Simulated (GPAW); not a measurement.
## Collinear magnetic orders of 1 ML Cr on Os(0001), fcc site, 3 substrate layers with GPAW

A self-consistent run ends on one state, which hangs on the start. Several orders of 1 ML Cr on Os(0001), fcc site, 3 substrate layers are started in GPAW and their energies compared.

Calculated with GPAW 26.7.0; PBE; plane waves with GPAW's PAW setups, scalar-relativistic.

## Step 1: Starting point

The cell holds 4 atoms: 3 Os and 1 Cr. Its edges and angles: a = 2.734 Å, b = 2.734 Å, c = 20.445 Å, α = 90.0°, β = 90.0°, γ = 120.0°. pseudomorphic film on the substrate's lattice, hard-sphere layer spacings, unrelaxed, 14 A of vacuum. Vacuum lies along c.

## Step 2: Start 1: ferro +

The parallel start comes first: it fits the smallest cell, keeps the most symmetry and shows whether parallel moments form.

File order1.py:

```python
import json
import numpy as np
from ase import Atoms
from ase.parallel import paropen, parprint
from gpaw import GPAW

atoms = Atoms(['Os', 'Os', 'Os', 'Cr'],
    cell=[[2.7341, 0.0, 0.0],
         [-1.36705, 2.3678, 0.0],
         [0.0, 0.0, 20.444578]],
    scaled_positions=[[0.0, 0.0, 0.342389],
         [0.666667, 0.333333, 0.448033],
         [0.0, 0.0, 0.553677],
         [0.333333, 0.666667, 0.657611]],
    pbc=True,
    magmoms=[0.0, 0.0, 0.0, 2.5])
atoms.calc = GPAW(mode={'name': 'pw', 'ecut': 500},
    xc='PBE',
    kpts={'size': (14, 14, 1), 'gamma': True},
    occupations={'name': 'fermi-dirac', 'width': 0.05},
    convergence={'density': 1e-05, 'energy': 1e-05},
    maxiter=250,
    symmetry={'tolerance': 1e-4},
    txt='order1.txt')
e = atoms.get_potential_energy(force_consistent=True)
res = {'free_energy': e, 'energy_sigma0': atoms.get_potential_energy(), 'fermi_energy': atoms.calc.get_fermi_level()}
res['moments'] = atoms.get_magnetic_moments().tolist()
res['total'] = atoms.get_magnetic_moment()
parprint('site moments (muB):', np.round(res['moments'], 3))
parprint(f"total moment: {res['total']:.3f} muB")
parprint(f'free energy: {e:.6f} eV')
atoms.calc.write('order1.gpw')
with paropen('results.json', 'w') as f:
    json.dump(res, f)
```

On the command line:

```
$ OMP_NUM_THREADS=1 mpirun -n 4 gpaw python order1.py > order1.log
```

Numbers of over 12 decimals in the logs are rounded to 6 here.

What it wrote:

```text
site moments (muB): [ 0.078  0.081 -0.138  2.298]
total moment: 2.773 muB
free energy: -40.038387 eV

--- order1.txt ---
Input parameters:
  mode=PW(ecut=500),
  convergence={'density': 1e-05, 'energy': 1e-05},
  kpts=MonkhorstPack(size=(14, 14, 1), gamma=True),
  maxiter=250,
  occupations=Occupations(name='fermi-dirac', width=0.05),
  symmetry=Symmetry(tolerance=0.0001),
  xc=XC(name='PBE')

Diagonalizing LCAO Hamiltonian
Converting LCAO to pw mode

        Cr

       Os

           Os

       Os

Atoms  # Å, Bohr magnetons
|   | symbol |         x |        y |         z |    initial magnetic moments |
|---|--------|-----------|----------|-----------|-----------------------------|
| 0 |     Os |  0.000000 | 0.000000 |  6.999999 | ( 0.0000,  0.0000,  0.0000) |
| 1 |     Os |  1.367051 | 0.789266 |  9.159846 | ( 0.0000,  0.0000,  0.0000) |
| 2 |     Os |  0.000000 | 0.000000 | 11.319693 | ( 0.0000,  0.0000,  0.0000) |
| 3 |     Cr | -0.000001 | 1.578534 | 13.444579 | ( 0.0000,  0.0000,  2.5000) |

Unit cell  # Å
| periodic |         x |        y |         z |   lengths |     angles |
|----------|-----------|----------|-----------|-----------|------------|
|      yes |  2.734100 | 0.000000 |  0.000000 |  2.734100 |  90.000000 |
|      yes | -1.367050 | 2.367800 |  0.000000 |  2.734100 |  90.000000 |
|      yes |  0.000000 | 0.000000 | 20.444578 | 20.444578 | 120.000001 |

Number of symmetries: 6

BZ-sampling:
  Number of BZ points: 196
  Number of IBZ points: 24

  Monkhorst-Pack size: [14, 14, 1]
  Monkhorst-Pack shift: [0.035714, 0.035714, 0.0]

K-points  # in reciprocal-cell coordinates
|     |                                coordinates |     weight |
|-----|--------------------------------------------|------------|
|   0 | (  0.00000000,   0.00000000,   0.00000000) | 0.00510204 |
|   1 | (  0.07142857,   0.00000000,   0.00000000) | 0.03061224 |
|   2 | (  0.14285714,  -0.07142857,   0.00000000) | 0.03061224 |
|   3 | (  0.14285714,   0.00000000,   0.00000000) | 0.03061224 |
|   4 | (  0.21428571,  -0.07142857,   0.00000000) | 0.06122449 |
|   5 | (  0.21428571,   0.00000000,   0.00000000) | 0.03061224 |
|   6 | (  0.28571429,  -0.14285714,   0.00000000) | 0.03061224 |
|   7 | (  0.28571429,  -0.07142857,   0.00000000) | 0.06122449 |
|   8 | (  0.28571429,   0.00000000,   0.00000000) | 0.03061224 |
|   9 | (  0.35714286,  -0.14285714,   0.00000000) | 0.06122449 |
| ... |                                            |            |
|  23 | (  0.50000000,   0.50000000,   0.00000000) | 0.01530612 |

Plane wave coefficients: 3407
Cutoff: 500.0 eV

Spin-components: 2 (collinear spins)
Bands:           35
Projectors:      24
Spin-degeneracy: 1
Datatype:        complex128

Parallelization:
  kpt:    4
  domain: 1
  band:   1

Density:
  Valence electrons: 48.0
  Components: 2
  Grid points: [ 15  15 108]
  Charge: 0.0  # |e|

Potential:
  Grid points: [ 15  15 108]

species:
  Os:
    name:    Osmium
    Z:       76.0
    valence: 14
    core:    62
    charge:  0.0  # [|e|]
    compensation charges:
      type: gauss
      rc: 0.39  # [Å]
      lmax: 2
    cutoffs:
      filter: 2.36  # [Å]
      core: 2.55  # [Å]
    projectors
    | kind |    occ | energy [eV] | rcut [Å] |
    |------|--------|-------------|----------|
    |   6s |  2.000 |      -6.125 |    1.349 |
    |   5p |  6.000 |     -50.878 |    1.397 |
    |   6p |  0.000 |      -1.276 |    1.397 |
    |   5d |  6.000 |      -6.274 |    1.244 |
    |    s |        |      21.086 |    1.349 |
    |    d |        |      20.938 |    1.244 |

    Using partial waves for Os as LCAO basis

  Cr:
    name:    Chromium
    Z:       24.0
    valence: 6
    core:    18
    charge:  0.0  # [|e|]
    compensation charges:
      type: gauss
      rc: 0.35  # [Å]
      lmax: 2
    cutoffs:
      filter: 2.14  # [Å]
      core: 3.04  # [Å]
    projectors
    | kind |    occ | energy [eV] | rcut [Å] |
    |------|--------|-------------|----------|
    |   4s |  1.000 |      -4.007 |    1.164 |
    |   4p |  0.000 |      -0.989 |    1.217 |
    |   3d |  5.000 |      -2.913 |    1.111 |
    |    s |        |      23.205 |    1.164 |
    |    p |        |      26.223 |    1.217 |
    |    d |        |      24.299 |    1.111 |

    Using partial waves for Cr as LCAO basis

Reference energy: -1435354.248565  # eV

eigensolver:
  PPCG
  Converge bands: occupied
  niter=2

density mixing:
  MSR1-Mixer
  Pratt-step length: 0.05
  Maximum mixing coefficient: 0.75
  Old densities: 10
  SVD Regularization: 0.005
  Good broyden scale: 1.0
  Trust region scale: 1.0
  Backstep threshold: 4.0
  History deletion threshold: 6.0
  Fourier metric: weight=20.0, sigma=0.015

occupation numbers:
  Fermi-Dirac:
    width: 0.0500  # eV

poisson solver:
  ecut: 4000.0  # eV

xc functional:
  name: PBE with 2 nearest neighbor stencil

convergence criteria:
- Maximum integral of absolute [dens]ity change: 1e-05 electrons / valence electron
- Maximum [total energy] change in last 3 cyles: 1e-05 eV / valence electron
- Maximum integral of absolute [eigenst]ate change: 4e-08 eV^2 / valence electron
maximum number of iterations: 250

SCF iterations
|iter     |      energy | eigst |  dens |  magmom |
|---------|-------------|-------|-------|---------|
|iter:   1|       0s |  -51.749927 | +0.35 |       |  +2.4837|
|iter:   2|       3s | -121.128835 | +0.38 | -0.62 |  +2.4050|
|iter:   3|       5s |  -45.071702 | +0.05 | -0.40 |  +2.4034|
|iter:   4|       7s |  -41.082755 | -0.10 | -0.80 |  +2.4028|
|iter:   5|      10s |  -40.480808 | -1.67 | -1.02 |  +2.3784|
|iter:   6|      13s |  -40.142595 | -1.76 | -1.19 |  +2.3490|
|iter:   7|      15s |  -40.000173 | -1.74 | -1.32 |  +2.3120|
|iter:   8|      18s |  -40.079519 | -2.33 | -1.46 |  +2.2633|
|iter:   9|      20s |  -39.962605 | -2.12 | -1.44 |  +2.1421|
|iter:  10|      23s |  -39.960311 | -2.78 | -1.69 |  +2.1215|
[... 26 iterations left out ...]
|iter:  37|      90s |  -40.017794c| -6.29 | -2.86 |  +2.7738|
|iter:  38|      93s |  -40.017889c| -5.69 | -3.04 |  +2.7770|
|iter:  39|      95s |  -40.017792c| -5.77 | -3.60 |  +2.7744|
|iter:  40|      98s |  -40.017833c| -6.06 | -3.56 |  +2.7736|
|iter:  41|     100s |  -40.017829c| -6.28 | -4.02 |  +2.7749|
|iter:  42|     103s |  -40.017826c| -6.62 | -3.99 |  +2.7742|
|iter:  43|     105s |  -40.017822c| -7.34 | -4.20 |  +2.7738|
|iter:  44|     108s |  -40.017828c| -7.69c| -4.45 |  +2.7732|
|iter:  45|     109s |  -40.017825c| -7.71c| -4.75 |  +2.7731|
|iter:  46|     110s |  -40.017825c| -8.18c| -5.34c|  +2.7731|

Converged in 46 steps
Energy contributions relative to reference atoms: (reference = -1435354.248565)

Energy contributions:
  Kinetic:         -12.491785
  Coulomb:           3.995760
  Zero:             -0.437792
  External:          0.000000
  Xc:              -31.063446
  Entropy:          -0.041123
  Spinorbit:         0.000000
  ----------------------------
  Free energy:     -40.038387
  Extrapolated:    -40.017825

dipole moment: (-8.346053, -17.726581, 0.079363)  # |e|*Ang

Total magnetic moment: (0.000000, 0.000000, 2.773095)

Local magnetic moments
|        x |        y |         z |
|----------|----------|-----------|
| 0.000000 | 0.000000 |  0.078017 |  # Os   0
| 0.000000 | 0.000000 |  0.081480 |  # Os   1
| 0.000000 | 0.000000 | -0.137848 |  # Os   2
| 0.000000 | 0.000000 |  2.297543 |  # Cr   3

Fermi level: 3.244
Eigenvalues  # (at kpt = [0.000, 0.000, 0.000])
| band index |      eig [eV] | occ [0-1] |      eig [eV] | occ [0-1] |
|------------|---------------|-----------|---------------|-----------|
|          0 |       -43.270 |     1.000 |       -43.235 |     1.000 |
|        ... |               |           |               |           |
|         19 |         1.041 |     1.000 |         1.074 |     1.000 |
|         20 |         1.041 |     1.000 |         1.074 |     1.000 |
|         21 |         1.531 |     1.000 |         2.597 |     1.000 |
|         22 |         1.884 |     1.000 |         2.597 |     1.000 |
|         23 |         1.884 |     1.000 |         2.607 |     1.000 |
|         24 |         2.395 |     1.000 |         3.467 |     0.011 |
|         25 |         2.809 |     1.000 |         3.670 |     0.000 |
|         26 |         2.809 |     1.000 |         3.671 |     0.000 |
|         27 |         3.136 |     0.895 |         3.808 |     0.000 |
|         28 |         3.137 |     0.895 |         4.600 |     0.000 |
|         29 |         3.462 |     0.012 |         4.600 |     0.000 |
|         30 |         4.353 |     0.000 |         4.883 |     0.000 |
|         31 |         4.353 |     0.000 |         4.883 |     0.000 |
|         32 |         5.008 |     0.000 |         5.948 |     0.000 |
|         33 |         7.468 |     0.000 |         7.736 |     0.000 |
|         34 |         8.140 |     0.000 |         8.228 |     0.000 |

No gap
No difference between direct/indirect transitions
```

The job ended after 2 min (4 MPI ranks of Arm Neoverse V1, shared host; peak memory 0.96 GiB; 7.8 min of CPU time).

Spin moment in the augmentation sphere by atom:

| atom | spin moment in the augmentation sphere (μB) |
| --- | --- |
| Os1 | 0.08 |
| Os2 | 0.08 |
| Os3 | -0.14 |
| Cr4 | 2.30 |

Numbers from this step:

| Item | Value |
| --- | --- |
| magnetization | 2.773 μB |
| final state | ferromagnetic |

After 46 cycles the largest moment stands at 2.30 μB.

(Continued in part 2 of 2.)

[Logs and program files are shortened in this print: banners, set-up blocks, solver, clock and traceback lines can be left out without a mark of their own.]

[Logs are printed without paths, hosts, clocks, repeated set-up lines and the standing remarks that a program may print on its own settings, such as how far it seeks lower states.]

[Hosts, paths, dates, database ids (printed as entryN), source tags and the programs' standing remarks are cut or masked in the printed files.]

[Where a cell is said to come from a database of computed structures, the database is the Materials Project.]
